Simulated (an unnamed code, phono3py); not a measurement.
## SnTe (Fm-3m): lattice thermal conductivity

How well does the lattice of SnTe conduct heat?

Main program and level: unnamed code; DFT LDA, scalar-relativistic, plane waves, PAW.

The database entry behind the starting cell differs from later determinations by our own check (about 0.3 % short), so it need not match the best structure at ambient conditions.

### Step 1. The starting structure

It takes space group Fm-3m (No. 225, cubic). The conventional cell has a = 6.302 Å, b = 6.302 Å, c = 6.302 Å, α = 90.00°, β = 90.00°, γ = 90.00°. Nearest to Sn lie 6 Te at 3.15 Å. Nearest to Te lie 6 Sn at 3.15 Å. Farther neighbours and most contacts between anions are not listed.

As a file:

```cif
data_structure
_symmetry_space_group_name_H-M 'Fm-3m'
_symmetry_Int_Tables_number 225
_cell_length_a 6.3017
_cell_length_b 6.3017
_cell_length_c 6.3017
_cell_angle_alpha 90.000
_cell_angle_beta 90.000
_cell_angle_gamma 90.000
_cell_volume 250.25
loop_
_atom_site_label
_atom_site_type_symbol
_atom_site_symmetry_multiplicity
_atom_site_Wyckoff_symbol
_atom_site_fract_x
_atom_site_fract_y
_atom_site_fract_z
_atom_site_occupancy
Sn1 Sn 4 a 0.00000 0.00000 0.00000 1
Te1 Te 4 b 0.50000 0.00000 0.00000 1
```

### Step 2. A first coarse run

Before spending time, one coarse run tells the gap and the pressure of the starting cell.

input.yaml

```yaml
crystal:
  lattice:
    - [0.0, 3.15085, 3.15085]
    - [3.15085, 0.0, 3.15085]
    - [3.15085, 3.15085, 0.0]
  atoms:
    - { symbol: Sn, position: [0.0, 0.0, 0.0] }
    - { symbol: Te, position: [0.5, 0.5, 0.5] }
kpoints:
  mp_grid: { grid: [6, 6, 6] }
hamiltonian:
  xc: lda
scf:
  occupations: { method: gaussian, width: 0.1 }
output:
  forces: true
  stress: true
  eigenvalues: true
```

The run is started by

```bash
$ dft run input.yaml --threads 16 --pin off --max-ram 30720MiB --backend cpu --events-out ev --progress --plain --runs-dir out
```

Numbers of over 12 decimals in the logs are rounded to 6 here.

Log:

```text
Engine: dft, x86_64-unknown-linux-gnu
Pseudopotentials: kind: paw
Pseudopotential: Sn, paw, valence charge 14, recommended cutoff 420 eV (normal), Sn.paw
Pseudopotential: Te, paw, valence charge 16, recommended cutoff 420 eV (normal), Te.paw
Functional definition: SPW92
  exchange = slater_x
  correlation = pw_c
Crystal: 2 atoms, lattice volume = 62.562 Å³
Basis set: ecut = 420 eV, 1243 PW (Γ)
Bands: 19, of which v1, the nominal top of the filled ones, is band 15 counted from 1 (14 counted from 0)
Symmetry: 48 space group operations
Space group: Fm-3m (ITA 225), of the structure as read, at distance tolerance 4.0e-5 Å
k-points: 16 of 216
Non-local potential: Sn, projectors of the file, l = 0: 2, l = 1: 2, l = 2: 2, l = 3: 2
Non-local potential: Te, projectors of the file, l = 0: 2, l = 1: 2, l = 2: 2, l = 3: 2
PAW form: soft (Blöchl's): semilocal exchange-correlation on the pseudo side does not see the compensation charge
PAW frozen core: Sn, regenerated for the run's functional, and the local potential with it (the file was generated under x = pbe(κ = 0.804, μ = 0.219515), c = pbe(β = 0.066725))
PAW frozen core: Te, regenerated for the run's functional, and the local potential with it (the file was generated under x = pbe(κ = 0.804, μ = 0.219515), c = pbe(β = 0.066725))
PAW one-centre angular grid: Sn, 590 points (default); XC on 64 Gauss nodes
PAW one-centre angular grid: Te, 590 points (default); XC on 64 Gauss nodes
Initial density: superposition of atomic densities (neutral atoms: chi_scale 0, normalization atom), corrected by the library's trained network
Initial wavefunctions: pseudopotential atomic-orbital guess
Functional: x = slater, c = lda
SCF iter   1: F=—  HF=-12707.274985 eV  |F-HF|=—  |Δ(HF+E_count)|=         —  Δρ=5.30e-3  dr2=7.27e-3  ethr=1.77e-3  ⟨swp⟩=6.2  Hψ=1556  notcnv=0
preconditioner: auto → none  [insulator: Δε(μ)=0.107 eV  Ē_g=8.660 eV  σ=0.100 eV  W_gap=0.55  n_scr=14 (ndim 8)  ℏωp=14.8 eV  f_vac=0.009  D(μ)=0.31/eV (n_scr^D=0)  ε∞_Penn≈3.9]
SCF iter   2: F=—  HF=-12707.269754 eV  |F-HF|=—  |Δ(HF+E_count)|=   5.23e-3  Δρ=2.03e-3  dr2=1.10e-3  ethr=2.42e-5  ⟨swp⟩=2.0  Hψ=541  notcnv=0
SCF iter   3: F=—  HF=-12707.269405 eV  |F-HF|=—  |Δ(HF+E_count)|=   3.49e-4  Δρ=2.55e-4  dr2=2.84e-5  ethr=3.68e-6  ⟨swp⟩=2.2  Hψ=545  notcnv=0
SCF iter   4: F=—  HF=-12707.269403 eV  |F-HF|=—  |Δ(HF+E_count)|=   2.03e-6  Δρ=5.07e-5  dr2=2.02e-6  ethr=9.48e-8  ⟨swp⟩=2.0  Hψ=541  notcnv=0
iter 5 did not close the SCF: its close was put off for the readings that it lacked (scf_convergence_deferred on its scf_iter line)
SCF iter   5: F=-12707.269402 eV  HF=-12707.269402 eV  |F-HF|=2.84e-8  |Δ(HF+E_count)|=   8.03e-7  Δρ=1.11e-5  dr2=7.65e-8  ethr=6.75e-9  ⟨swp⟩=2.0  Hψ=544  notcnv=0
SCF iter   6: F=-12707.269402 eV  HF=-12707.269402 eV  |F-HF|=3.89e-10  |Δ(HF+E_count)|=   4.42e-9  Δρ=1.40e-6  dr2=5.10e-10  ethr=2.55e-10  ⟨swp⟩=3.8  Hψ=1418  notcnv=0
SCF 1 converged in 6 iterations: F = -12707.269402 eV  dr2 = 5.10e-10
  greatest PAW one-centre occupation: 0.999 electrons in one spin orbital (limit 2), on the Te atom at site 1 (counted from 0), in its partial waves of l = 2
SCF converged after 6 iterations
Free energy (F): -12707.269402 eV
Harris-Foulkes:  -12707.269402 eV  (|F-HF|=3.89e-10)
Internal energy: -12707.267820 eV  (E = F + TS)
E sigma→0 (E₀):  -12707.268611 eV
Entropy (-TS):   -0.001583 eV (-0.791 meV/atom)
Fermi energy:    9.339778 eV
--- Per-component energies (eV) ---
  E_band       = -361.479387
  E_kinetic    = 368.374622
  E_local      = -2165.324939  (includes V_loc(G=0)·N_el)
  E_nonlocal   = -333.181788
  E_hartree    = 1352.806267
  E_xc         = -503.707486
  E_vxc        = -204.246781  (∫ρ·V_xc dr)
  E_paw        = -8501.847362  (= ΣΔE_a)
  E_vpaw       = -732.713657  (= ΣTr[D̂ρ^β])
  E_aug_tail   = -0.000168  (compensation charges beyond the density's cutoff)
  E_ewald      = -2925.490525
  E_core_change = 1.103559  (= ΣΔE_core)
  E_smearing   = -0.001583  (= −TS)
  E_closure    = -0.000000  (closes the sum)
  Σ components = -12707.269402   (vs F -12707.269402, Δ=0.00e0)
--- Forces (eV/Å), atoms counted from 1 ---
  atom   1  Sn     0.00000000     0.00000000     0.00000000
  atom   2  Te     0.00000000    -0.00000000     0.00000000
  max |Σ_I F_I| component: 3.46e-29 eV/Å
--- Stress (GPa, compression-positive) ---
       -1.515817       0.000000       0.000000
        0.000000      -1.515817      -0.000000
       -0.000000       0.000000      -1.515817
  P = ⅓ Tr σ = -1.5158 GPa (-15.158 kbar)
--- Band table (eV; the first three rows and the last of 16) ---
  k-point 0: bands = [... 11 lower, 4.4912, 7.2280, 7.2280, 7.2280, 12.6305, 12.6305, 12.6305, 14.1780]
  k-point 1: bands = [... 11 lower, 3.4296, 7.2734, 7.2734, 7.9200, 11.6157, 11.6157, 11.6343, 14.1206]
  k-point 2: bands = [... 11 lower, 1.7913, 7.4353, 7.4353, 8.6865, 10.2785, 10.2785, 10.2918, 15.2038]
  k-point 15: bands = [... 11 lower, 2.0626, 4.1403, 5.0190, 7.4532, 11.4147, 12.8184, 14.6602, 14.8831]
```

Elapsed: 0.59 s, on 16 threads of AMD EPYC 7R43, shared host; peak memory 0.43 GiB.

This step gave:

- pressure: -1.516 GPa
- volume per atom: 31.28 Å³
- gap on the k-mesh: 0.1054 eV

The start is under -1.5 GPa at this level and looks like an insulator or semiconductor on this mesh.

### Step 3. Finding the static equilibrium

The vibrations must be taken about the equilibrium of this functional, not about the starting cell, so the structure is relaxed.

input.yaml, the sections that differ from step 2:

```yaml
kpoints:
  mp_grid: { grid: [10, 10, 10] }
scf:
  occupations: { method: gaussian, width: 0.01 }
relax:
  adjacent_minimum: "off"
  f_tol: 0.005
  max_steps: 80
  cell: { stress_tol: 0.05 }
# crystal, hamiltonian, output: as in step 2
```

Log:

```text
[...]
Crystal: 2 atoms, lattice volume = 62.562 Å³
Basis set: ecut = 420 eV, 1243 PW (Γ)
Bands: 19, of which v1, the nominal top of the filled ones, is band 15 counted from 1 (14 counted from 0)
Symmetry: 48 space group operations
[...]
k-points: 47 of 1000
[...]
SCF iter   1: F=—  HF=-12707.272894 eV  |F-HF|=—  |Δ(HF+E_count)|=         —  Δρ=5.35e-3  dr2=7.42e-3  ethr=1.77e-3  ⟨swp⟩=6.6  Hψ=4855  notcnv=0
[...]
SCF iter   6: F=-12707.267371 eV  HF=-12707.267371 eV  |F-HF|=2.04e-10  |Δ(HF+E_count)|=  8.93e-10  Δρ=1.21e-6  dr2=3.92e-10  ethr=2.61e-10  ⟨swp⟩=3.2  Hψ=3566  notcnv=0
SCF 1 converged in 6 iterations: F = -12707.267371 eV  dr2 = 3.92e-10
[...]
relax step   1: F+E_penalty+E_count = -12707.26737144 eV  Δ(F+E_penalty+E_count) = +0.000e0 eV  max|allowed force component| = 1.506e-29 eV/Å  Δτ_max = 0.0000 Å  P = -1.504 GPa  Ω = 62.562 Å³  (6 SCF iters, dr2 threshold 1.00e-7 eV, accepted)
Crystal: 2 atoms, lattice volume = 59.859 Å³
Basis set: ecut = 420 eV, 1211 PW (Γ)
[...]
iter 1 solved again at ethr=5.85e-6 eV; its pass at ethr=3.10e-3 eV (dr2=1.76e-3 eV) is discarded
[...]
SCF iter   6: F=-12707.275913 eV  HF=-12707.275913 eV  |F-HF|=8.73e-10  |Δ(HF+E_count)|=  8.62e-10  Δρ=7.95e-7  dr2=8.44e-10  ethr=1.69e-11  ⟨swp⟩=1.9  Hψ=2765  notcnv=0
SCF 2 converged in 6 iterations: F = -12707.275913 eV  dr2 = 8.44e-10
relax step   2: F+E_penalty+E_count = -12707.27591288 eV  Δ(F+E_penalty+E_count) = -8.541e-3 eV  max|allowed force component| = 1.003e-29 eV/Å  Δτ_max = 0.0000 Å  P = +0.643 GPa  Ω = 59.859 Å³  energy of the carried Pulay correction = +5.460e-4 eV  (6 SCF iters, dr2 threshold 2.00e-7 eV, accepted)
Crystal: 2 atoms, lattice volume = 60.644 Å³
[...]
SCF iter   6: F=-12707.277221 eV  HF=-12707.277221 eV  |F-HF|=1.46e-11  |Δ(HF+E_count)|=  2.87e-10  Δρ=1.56e-7  dr2=1.64e-11  ethr=2.22e-12  ⟨swp⟩=1.4  Hψ=2476  notcnv=0
SCF 3 converged in 6 iterations: F = -12707.277221 eV  dr2 = 1.64e-11
relax step   3: F+E_penalty+E_count = -12707.27722055 eV  Δ(F+E_penalty+E_count) = -1.308e-3 eV  max|allowed force component| = 4.470e-29 eV/Å  Δτ_max = 0.0000 Å  P = -0.035 GPa  Ω = 60.644 Å³  energy of the carried Pulay correction = +3.832e-4 eV  (6 SCF iters, dr2 threshold 2.00e-7 eV, accepted)
[...]
SCF iter   9: F=-12707.276848 eV  HF=-12707.276848 eV  |F-HF|=5.46e-12  |Δ(HF+E_count)|=  5.46e-12  Δρ=1.68e-10  dr2=1.84e-17  ethr=1.00e-12  ⟨swp⟩=2.7  Hψ=2580  notcnv=0
SCF 4 converged in 9 iterations: F = -12707.276848 eV  dr2 = 1.84e-17
relax step   4: F+E_penalty+E_count = -12707.27684806 eV  Δ(F+E_penalty+E_count) = +3.725e-4 eV  max|allowed force component| = 3.524e-29 eV/Å  Δτ_max = 0.0000 Å  P = -0.036 GPa  Ω = 60.644 Å³  stress off target by 3.64e-2 GPa  SCF on the basis re-selected at this cell (its energy is not comparable with the rows above)  (9 SCF iters)
basis re-selected at this cell: Δ(F+E_penalty+E_count) = +3.725e-4 eV, ΔP = -0.001 GPa vs the last step (what re-selecting the basis moved, of the pressure what is left beyond the Pulay correction that the steps carried, after the strain that the cell walked since its last selection, with what the two solves' SCF thresholds leave and, on support functions, any second-order correction that the steps lacked; it is no m [...]
SCF converged after 9 iterations
Free energy (F): -12707.276848 eV
[...]
Internal energy: -12707.276848 eV  (E = F + TS)
E sigma→0 (E₀):  -12707.276848 eV
Fermi energy:    9.850839 eV
[...]
--- Stress (GPa, compression-positive) ---
       -0.036418      -0.000000      -0.000000
       -0.000000      -0.036418      -0.000000
       -0.000000      -0.000000      -0.036418
  P = ⅓ Tr σ = -0.0364 GPa (-0.364 kbar)
--- Band table (eV; the first three rows and the last of 47) ---
  k-point 0: bands = [... 11 lower, 5.1016, 7.6254, 7.6254, 7.6254, 13.1821, 13.1821, 13.1821, 14.6078]
  k-point 1: bands = [... 11 lower, 4.5858, 7.6406, 7.6406, 7.9966, 12.7060, 12.7060, 12.7243, 14.5129]
  k-point 2: bands = [... 11 lower, 3.5582, 7.6937, 7.6937, 8.6020, 11.8129, 11.8129, 11.8669, 14.6565]
  k-point 46: bands = [... 11 lower, 2.3391, 4.5622, 5.1205, 8.4663, 11.2458, 13.7124, 15.1422, 15.5265]
--- Relaxed structure (3 steps of the walk, 3 accepted, 1 SCFs on fresh bases) ---
  F+E_penalty+E_count = -12707.27684806 eV   max|allowed force component| = 3.524e-29 eV/Å   (the final SCF, on the basis selected at the relaxed cell)
  cell:  # Å, volume = 60.6443 Å³
    - [0, 3.118316, 3.118316]
    - [3.118316, 0, 3.118316]
    - [3.118316, 3.118316, 0]
  atoms:
    - { symbol: Sn, position: [0, 0, 0] }
    - { symbol: Te, position: [0.500000, 0.500000, 0.500000] }
```

Wall time 2.7 s (16 threads); peak memory 0.56 GiB.

The steps of the relaxation:

```csv
step,energy less that of the first step (eV),largest force component (eV/Å),pressure (GPa),volume (Å³)
1,0.0000,0.0000,-1.50,62.56
2,-0.0085,0.0000,0.64,59.86
3,-0.0099,0.0000,-0.04,60.64
4*,-0.0095,0.0000,-0.04,60.64
```

Relaxation steps marked * repeat the geometry before them on a plane-wave basis chosen anew for their cell, so energy and pressure can jump there.

The run keeps the 48 symmetry operations that it works with, so distortions that break them were not tested.

```csv
"conventional cell, symmetrised",before,after,change
a (Å),6.302,6.237,-1.0 %
b (Å),6.302,6.237,-1.0 %
c (Å),6.302,6.237,-1.0 %
volume (Å³/atom),31.28,30.32,-3.1 %
```

The relaxed structure:

```xyz
2
Lattice="0.0000 3.1183 3.1183 3.1183 0.0000 3.1183 3.1183 3.1183 0.0000" Properties=species:S:1:pos:R:3 pbc="T T T"
Sn    0.0000    0.0000    0.0000
Te    3.1183    3.1183    3.1183
```

Numbers from this step:

```yaml
pressure: -0.03642 GPa
gap_on_the_k_mesh: 0.1964 eV
volume_per_atom: 30.32 Å³
```

The relaxation ends with a pressure of -0.04 GPa.

### Step 4. Relaxing to small residual forces and stress

The thresholds are tightened for a last relaxation ahead of the phonons, and where mesh or smearing change with them the cell follows.

input.yaml, the sections that differ from step 3:

```yaml
crystal:
  lattice:
    - [0.0, 3.1183157825, 3.1183157825]
    - [3.1183157825, 0.0, 3.1183157825]
    - [3.1183157825, 3.1183157825, 0.0]
  atoms:
    - { symbol: Sn, position: [0.0, 0.0, 0.0] }
    - { symbol: Te, position: [0.5, 0.5, 0.5] }
kpoints:
  mp_grid: { grid: [12, 12, 12] }
relax:
  adjacent_minimum: "off"
  f_tol: 0.001
  max_steps: 60
  cell: { stress_tol: 0.01 }
# hamiltonian, scf, output: as in step 3
```

Log:

```text
[...]
Crystal: 2 atoms, lattice volume = 60.644 Å³
Basis set: ecut = 420 eV, 1243 PW (Γ)
Bands: 19, of which v1, the nominal top of the filled ones, is band 15 counted from 1 (14 counted from 0)
Symmetry: 48 space group operations
[...]
k-points: 72 of 1728
[...]
k-point 71: bands = [... 11 lower, 2.2788, 4.8321, 4.8321, 9.0199, 10.6403, 14.4723, 14.4723, 15.9845]
--- Relaxed structure (3 steps of the walk, 3 accepted, 1 SCFs on fresh bases) ---
[...]
cell:  # Å, volume = 60.6083 Å³
    - [0, 3.117697, 3.117697]
    - [3.117697, 0, 3.117697]
    - [3.117697, 3.117697, 0]
  atoms:
    - { symbol: Sn, position: [0, 0, 0] }
    - { symbol: Te, position: [0.500000, 0.500000, 0.500000] }
[key lines of the parts left out:]
SCF converged after 9 iterations
Free energy (F): -12707.277023 eV
Fermi energy:    9.861274 eV
P = ⅓ Tr σ = -0.0000 GPa (-0.000 kbar)
```

Elapsed: 3.2 s, on 16 threads; peak memory 0.6 GiB.

Little changed from the start: no atom moved by 0.005 Å and no cell edge by 0.1 %.

Numbers from this step:

- pressure: -2.60e-5 GPa
- gap on the k-mesh: 0.1983 eV
- volume per atom: 30.30 Å³

The residual pressure is -2.6e-5 GPa, small enough for phonons.

### Step 5. An input with a fault

This input was changed on purpose, to see how the program answers.

input.yaml

```yaml
crystal:
  lattice:
    - [0.0, 3.1176971787, 3.1176971787]
    - [3.1176971787, 0.0, 3.1176971787]
    - [3.1176971787, 3.1176971787, 0.0]
  atoms:
    - { symbol: Sn, position: [0.0, 0.0, 0.0] }
    - { symbol: Te, position: [0.5, 0.5, 0.5] }
kpoints:
  mp_grid: { grid: [8, 8, 8] }
hamiltonian:
  xc: lda
scf:
  occupations: { method: gaussian, width: 0.01 }
  max_iter: 100
output:
  eigenvalues: true
phonons:
  supercell: [2, 2, 2]
  dielectric: false
  third_order: { supercell: [2, 2, 2], pair_cutoff: 3.268 }
  lattice_thermal_conductivity:
    qmesh: [9, 9, 9]
    temperatures: [-10, 0, 300]
    isotope_mass_variance:
      - { species: Sn, variance: 0.0003341 }
      - { species: Te, variance: 0.0002839 }
```

Log:

```text
Error: invalid value for `phonons.lattice_thermal_conductivity.temperatures`: every temperature must be finite and > 0; got -10 K
```

Wall time 0.06 s (16 threads); peak memory 0.042 GiB.

The input was rejected at the start.

The program's message: “Error: invalid value for `phonons.lattice_thermal_conductivity.temperatures`: every temperature must be finite and > 0; got -10 K”

The fault put into the input: a temperature of 0 K or below.

[end of part 1 of 2]

[Logs are printed without paths, hosts, clocks, repeated set-up lines and the standing remarks that a program may print on its own settings, such as how far it seeks lower states.]

[Hosts, paths, dates, database ids (printed as entryN), source tags and the programs' standing remarks are cut or masked in the printed files.]

[A step with changed settings may run another functional than the one named; its input shows which.]
